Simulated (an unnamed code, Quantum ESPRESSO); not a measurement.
# Mode couplings of HfCo (Pm-3m) in a second program, part 3 of 7

Each step names its level of theory.

So far, highest frequency, solved or plainly interpolated (cm⁻¹): step 4 (phonons and couplings with ph.x: Methfessel–Paxton smearing …) 200. The relaxed cell has a = 3.109 Å (conventional setting).

**5. Ground state with pw.x**

Level of this step: DFT PBEsol, scalar-relativistic, plane waves, GBRV ultrasoft pseudopotentials (Quantum ESPRESSO).

ph.x needs a tightly converged ground state on the same k mesh; the cell is that of the step before.

The input, pw.in:

```
 &control
    calculation='scf',
    prefix='x',
    outdir='./tmp',
    pseudo_dir='./pseudo',
    tprnfor=.true.,
    tstress=.true.,
 /
 &system
    ibrav=1,
    celldm(1)=5.87448777,
    nat=2,
    ntyp=2,
    ecutwfc=25.0,
    ecutrho=200.0,
    occupations='smearing',
    smearing='mp',
    degauss=0.01469973,
    nbnd=24,
 /
 &electrons
    conv_thr=1.0d-11,
    mixing_beta=0.5,
 /
ATOMIC_SPECIES
 Hf    178.4900  Hf.upf
 Co     58.9332  Co.upf
ATOMIC_POSITIONS crystal
 Hf     0.500000000   0.500000000   0.500000000
 Co     0.000000000   0.000000000   0.000000000
K_POINTS automatic
 6 6 6 0 0 0
```

Command:

```sh
OMP_NUM_THREADS=1 mpirun -n 4 pw.x -nk 4 -in pw.in > pw.x.log
```

Log:

```text
[banner, memory and clock lines left out]
Program PWSCF v.7.5

     G-vector sticks info

     bravais-lattice index     =            1
     lattice parameter (alat)  =       5.8745  a.u.
     unit-cell volume          =     202.7263 (a.u.)^3
     number of atoms/cell      =            2
     number of atomic types    =            2
     number of electrons       =        29.00
     number of Kohn-Sham states=           24
     kinetic-energy cutoff     =      25.0000  Ry
     charge density cutoff     =     200.0000  Ry
     scf convergence threshold =      1.0E-11
     mixing beta               =       0.5000
     number of iterations used =            8  plain     mixing
     Exchange-correlation= SLA  PW   PSX  PSC
                           (   1   4  10   8   0   0   0)

     celldm(1)=   5.874488  celldm(2)=   0.000000  celldm(3)=   0.000000
     celldm(4)=   0.000000  celldm(5)=   0.000000  celldm(6)=   0.000000

     crystal axes: (cart. coord. in units of alat)
               a(1) = (   1.000000   0.000000   0.000000 )
               a(2) = (   0.000000   1.000000   0.000000 )
               a(3) = (   0.000000   0.000000   1.000000 )

     reciprocal axes: (cart. coord. in units 2 pi/alat)
               b(1) = (  1.000000  0.000000  0.000000 )
               b(2) = (  0.000000  1.000000  0.000000 )
               b(3) = (  0.000000  0.000000  1.000000 )

     PseudoPot. # 1 for Hf read from file:
     ./pseudo/Hf.upf
     Pseudo is Ultrasoft + core correction, Zval = 12.0
     Using radial grid of  921 points,  8 beta functions with:
                l(1) =   0
                l(2) =   0
                l(3) =   0
                l(4) =   1
                l(5) =   1
                l(6) =   2
                l(7) =   2
                l(8) =   3
     Q(r) pseudized with  6 coefficients,  rinner =    1.200   1.200   1.200
                                                       1.200   1.200   1.200
                                                       1.200

     PseudoPot. # 2 for Co read from file:
     ./pseudo/Co.upf
     Pseudo is Ultrasoft + core correction, Zval = 17.0
     Using radial grid of  863 points,  6 beta functions with:
                l(1) =   0
                l(2) =   0
                l(3) =   1
                l(4) =   1
                l(5) =   2
                l(6) =   2
     Q(r) pseudized with  8 coefficients,  rinner =    1.200   1.200   1.200
                                                       1.200   1.200

     atomic species   valence    mass     pseudopotential
     Hf               12.00   178.49000     Hf( 1.00)
     Co               17.00    58.93320     Co( 1.00)

     48 Sym. Ops., with inversion, found

   Cartesian axes

     site n.     atom                  positions (alat units)
         1        Hf     tau(   1) = (   0.5000000   0.5000000   0.5000000  )
         2        Co     tau(   2) = (   0.0000000   0.0000000   0.0000000  )

     number of k points=    20  Methfessel-Paxton smearing, width (Ry)=  0.0147
                       cart. coord. in units 2pi/alat
        k(    1) = (   0.0000000   0.0000000   0.0000000), wk =   0.0092593
        k(    2) = (   0.0000000   0.0000000   0.1666667), wk =   0.0555556
        k(    3) = (   0.0000000   0.0000000   0.3333333), wk =   0.0555556
        k(    4) = (   0.0000000   0.0000000  -0.5000000), wk =   0.0277778
        k(    5) = (   0.0000000   0.1666667   0.1666667), wk =   0.1111111
        k(    6) = (   0.0000000   0.1666667   0.3333333), wk =   0.2222222
        k(    7) = (   0.0000000   0.1666667  -0.5000000), wk =   0.1111111
        k(    8) = (   0.0000000   0.3333333   0.3333333), wk =   0.1111111
        k(    9) = (   0.0000000   0.3333333  -0.5000000), wk =   0.1111111
        k(   10) = (   0.0000000  -0.5000000  -0.5000000), wk =   0.0277778
        k(   11) = (   0.1666667   0.1666667   0.1666667), wk =   0.0740741
        k(   12) = (   0.1666667   0.1666667   0.3333333), wk =   0.2222222
        k(   13) = (   0.1666667   0.1666667  -0.5000000), wk =   0.1111111
        k(   14) = (   0.1666667   0.3333333   0.3333333), wk =   0.2222222
        k(   15) = (   0.1666667   0.3333333  -0.5000000), wk =   0.2222222
        k(   16) = (   0.1666667  -0.5000000  -0.5000000), wk =   0.0555556
        k(   17) = (   0.3333333   0.3333333   0.3333333), wk =   0.0740741
        k(   18) = (   0.3333333   0.3333333  -0.5000000), wk =   0.1111111
        k(   19) = (   0.3333333  -0.5000000  -0.5000000), wk =   0.0555556
        k(   20) = (  -0.5000000  -0.5000000  -0.5000000), wk =   0.0092593

     Dense  grid:     9771 G-vectors     FFT dimensions: (  27,  27,  27)

     Smooth grid:     3407 G-vectors     FFT dimensions: (  20,  20,  20)

     Check: negative core charge=   -0.000027

     Initial potential from superposition of free atoms

     starting charge      26.0000, renormalised to      29.0000

     negative rho (up, down):  1.239E-01 0.000E+00
     Starting wfcs are   26 randomized atomic wfcs

     Self-consistent Calculation

     iteration #  1     ecut=    25.00 Ry     beta= 0.50
     Davidson diagonalization with overlap
     ethr =  1.00E-02,  avg # of iterations =  4.6

     negative rho (up, down):  1.100E-01 0.000E+00

     total energy              =    -435.23087211 Ry
     estimated scf accuracy    <      44.26997635 Ry

     iteration #  2     ecut=    25.00 Ry     beta= 0.50
     Davidson diagonalization with overlap
     ethr =  1.00E-02,  avg # of iterations =  3.0

     negative rho (up, down):  1.068E-01 0.000E+00

     total energy              =    -456.49221648 Ry
     estimated scf accuracy    <      42.54315214 Ry

     iteration #  3     ecut=    25.00 Ry     beta= 0.50
     Davidson diagonalization with overlap
     ethr =  1.00E-02,  avg # of iterations =  2.4

     negative rho (up, down):  1.085E-01 0.000E+00

     total energy              =    -456.12750870 Ry
     estimated scf accuracy    <       9.68595890 Ry

     iteration #  4     ecut=    25.00 Ry     beta= 0.50
     Davidson diagonalization with overlap
     ethr =  1.00E-02,  avg # of iterations =  2.0

     negative rho (up, down):  1.124E-01 0.000E+00

     total energy              =    -456.97410798 Ry
     estimated scf accuracy    <       0.89324004 Ry

     iteration #  5     ecut=    25.00 Ry     beta= 0.50
     Davidson diagonalization with overlap
     ethr =  3.08E-03,  avg # of iterations =  2.2

     negative rho (up, down):  1.142E-01 0.000E+00

     total energy              =    -455.28900893 Ry
[...]
ethr =  1.63E-05,  avg # of iterations =  1.4

     negative rho (up, down):  1.138E-01 0.000E+00

     total energy              =    -456.54517871 Ry
     estimated scf accuracy    <       0.01605363 Ry

     iteration # 12     ecut=    25.00 Ry     beta= 0.50
     Davidson diagonalization with overlap
     ethr =  1.63E-05,  avg # of iterations =  1.0

     negative rho (up, down):  1.135E-01 0.000E+00

     total energy              =    -456.54390963 Ry
     estimated scf accuracy    <       0.00858653 Ry

     iteration # 13     ecut=    25.00 Ry     beta= 0.50
     Davidson diagonalization with overlap
     ethr =  1.63E-05,  avg # of iterations =  1.3

     negative rho (up, down):  1.135E-01 0.000E+00

     total energy              =    -456.54456813 Ry
     estimated scf accuracy    <       0.00006551 Ry

     iteration # 14     ecut=    25.00 Ry     beta= 0.50
     Davidson diagonalization with overlap
     ethr =  2.26E-07,  avg # of iterations =  2.0

     negative rho (up, down):  1.136E-01 0.000E+00

     total energy              =    -456.54452261 Ry
     estimated scf accuracy    <       0.00048594 Ry

     iteration # 15     ecut=    25.00 Ry     beta= 0.50
     Davidson diagonalization with overlap
     ethr =  2.26E-07,  avg # of iterations =  2.0

     negative rho (up, down):  1.136E-01 0.000E+00

     total energy              =    -456.54455902 Ry
     estimated scf accuracy    <       0.00000127 Ry

     iteration # 16     ecut=    25.00 Ry     beta= 0.50
     Davidson diagonalization with overlap
     ethr =  4.39E-09,  avg # of iterations =  1.5

     negative rho (up, down):  1.136E-01 0.000E+00

     total energy              =    -456.54455896 Ry
     estimated scf accuracy    <       0.00000120 Ry

     iteration # 17     ecut=    25.00 Ry     beta= 0.50
     Davidson diagonalization with overlap
     ethr =  4.15E-09,  avg # of iterations =  1.0

     negative rho (up, down):  1.136E-01 0.000E+00

     total energy              =    -456.54455888 Ry
     estimated scf accuracy    <       0.00000142 Ry

     iteration # 18     ecut=    25.00 Ry     beta= 0.50
     Davidson diagonalization with overlap
     ethr =  4.15E-09,  avg # of iterations =  1.3

     negative rho (up, down):  1.136E-01 0.000E+00

     total energy              =    -456.54455890 Ry
     estimated scf accuracy    <       0.00000015 Ry

     iteration # 19     ecut=    25.00 Ry     beta= 0.50
     Davidson diagonalization with overlap
     ethr =  5.22E-10,  avg # of iterations =  1.0

     negative rho (up, down):  1.136E-01 0.000E+00

     total energy              =    -456.54455891 Ry
     estimated scf accuracy    <          3.0E-09 Ry

     iteration # 20     ecut=    25.00 Ry     beta= 0.50
     Davidson diagonalization with overlap
     ethr =  1.05E-11,  avg # of iterations =  1.2

     negative rho (up, down):  1.136E-01 0.000E+00

     total energy              =    -456.54455891 Ry
     estimated scf accuracy    <          2.4E-10 Ry

     iteration # 21     ecut=    25.00 Ry     beta= 0.50
     Davidson diagonalization with overlap
     ethr =  8.32E-13,  avg # of iterations =  2.0

     negative rho (up, down):  1.136E-01 0.000E+00

     End of self-consistent calculation

          k = 0.0000 0.0000 0.0000 (   437 PWs)   bands (ev):

   -77.5231 -44.1066 -40.7080 -40.7080 -40.7080 -12.5742 -12.5742 -12.5742
     9.3702  13.6969  13.6969  16.2936  16.2936  16.2936  18.7624  18.7624
    23.2390  23.2390  23.2390  25.9662  25.9662  25.9662  34.2479  35.3010

          k = 0.0000 0.0000 0.1667 (   441 PWs)   bands (ev):

   -77.5264 -44.1007 -40.7400 -40.7400 -40.6887 -12.7199 -12.5642 -12.5642
     9.9758  13.9670  14.0611  16.2154  16.2154  16.2671  18.4417  18.8872
    21.6070  21.6070  23.1185  24.5229  28.0269  28.0269  32.2871  34.6110

          k = 0.0000 0.0000 0.3333 (   434 PWs)   bands (ev):

   -77.5202 -44.0889 -40.7139 -40.7139 -40.6680 -12.9997 -12.5427 -12.5427
    11.5209  14.5002  14.7405  16.2355  16.2355  16.4383  17.6197  18.3685
    19.8813  19.8813  22.8826  23.8671  30.4225  31.0278  31.0278  33.8994

          k = 0.0000 0.0000-0.5000 (   418 PWs)   bands (ev):

   -77.5065 -44.0828 -40.6532 -40.6532 -40.6188 -13.1338 -12.5312 -12.5312
    12.9342  14.1248  15.4738  16.3622  16.3622  16.6213  16.9031  17.6916
    19.2207  19.2207  22.7605  24.8332  29.8551  32.1766  33.1872  33.1872

          k = 0.0000 0.1667 0.1667 (   429 PWs)   bands (ev):

   -77.5166 -44.0943 -40.7000 -40.6916 -40.6553 -12.7154 -12.6964 -12.5525
    10.5464  14.2066  14.4073  16.0405  16.2221  16.5016  18.5361  18.8918
    20.1556  21.0934  22.8136  25.5082  27.0432  29.3809  32.3277  34.3977

          k = 0.0000 0.1667 0.3333 (   431 PWs)   bands (ev):

   -77.5172 -44.0817 -40.7127 -40.6946 -40.6550 -12.9805 -12.6785 -12.5300
[...]
k = 0.0000 0.1667-0.5000 (   430 PWs)   bands (ev):

[...]
k = 0.0000 0.3333 0.3333 (   422 PWs)   bands (ev):

[...]
k = 0.0000 0.3333-0.5000 (   428 PWs)   bands (ev):

[...]
k = 0.0000-0.5000-0.5000 (   428 PWs)   bands (ev):

[...]
k = 0.1667 0.1667 0.1667 (   428 PWs)   bands (ev):

[...]
k = 0.1667 0.1667 0.3333 (   431 PWs)   bands (ev):

[...]
k = 0.1667 0.1667-0.5000 (   434 PWs)   bands (ev):

[...]
k = 0.1667 0.3333 0.3333 (   419 PWs)   bands (ev):

[...]
k = 0.1667 0.3333-0.5000 (   426 PWs)   bands (ev):

[...]
k = 0.1667-0.5000-0.5000 (   412 PWs)   bands (ev):

[...]
k = 0.3333 0.3333 0.3333 (   426 PWs)   bands (ev):

[...]
k = 0.3333 0.3333-0.5000 (   428 PWs)   bands (ev):

[...]
14.2867  15.0367  15.0803  15.5422  15.8407  15.9424  17.3362  17.7217
    21.4598  22.2988  24.3195  25.4831  25.6781  30.1446  30.4409  31.8208

          k = 0.3333-0.5000-0.5000 (   428 PWs)   bands (ev):

   -77.5117 -44.0329 -40.6789 -40.6789 -40.6709 -13.0063 -13.0063 -12.8683
    14.3213  15.1577  15.1577  15.1979  16.1749  16.1749  17.1794  17.4021
    21.9453  24.1342  24.8114  25.2335  25.2335  27.2158  32.5053  32.5639

          k =-0.5000-0.5000-0.5000 (   432 PWs)   bands (ev):

   -77.5158 -44.0262 -40.6958 -40.6958 -40.6958 -12.9931 -12.9931 -12.9931
    15.1263  15.1263  15.1263  15.5949  15.5949  15.5949  17.1728  17.1728
    22.8539  24.8691  24.8691  26.0881  26.0881  26.0881  29.3304  32.4286

     the Fermi energy is    17.6479 ev

!    total energy              =    -456.54455891 Ry
     estimated scf accuracy    <          8.4E-12 Ry
     smearing contrib. (-TS)   =       0.00046895 Ry
     internal energy E=F+TS    =    -456.54502786 Ry

     The total energy is F=E-TS. E is the sum of the following terms:
     one-electron contribution =    -200.22418655 Ry
     hartree contribution      =     116.11128051 Ry
     xc contribution           =    -107.60227699 Ry
     ewald contribution        =    -264.82984482 Ry

     convergence has been achieved in  21 iterations

     negative rho (up, down):  1.136E-01 0.000E+00

     Forces acting on atoms (cartesian axes, Ry/au):

     atom    1 type  1   force =     0.00000000    0.00000000    0.00000000
     atom    2 type  2   force =     0.00000000    0.00000000    0.00000000

     Total force =     0.000000     Total SCF correction =     0.000000

     Computing stress (Cartesian axis) and pressure

     negative rho (up, down):  1.136E-01 0.000E+00
          total   stress  (Ry/bohr**3)                   (kbar)     P=    -1412.17
  -0.00959972   0.00000000   0.00000000        -1412.17        0.00        0.00
   0.00000000  -0.00959972   0.00000000            0.00    -1412.17        0.00
   0.00000000   0.00000000  -0.00959972            0.00        0.00    -1412.17

     XML data file, charge density, pseudopotentials, collected wavefunctions
```

Numbers from this step:

```
pressure : -141.2 GPa
```

With these potentials, mesh and smearing the cell is at -141 GPa; at this low cutoff most of that is Pulay stress.

(Continued in part 4 of 7.)

[Logs are printed without paths, hosts, clocks, repeated set-up lines and the standing remarks that a program may print on its own settings, such as how far it seeks lower states.]

[Hosts, paths, dates, database ids (printed as entryN), source tags and the programs' standing remarks are cut or masked in the printed files.]
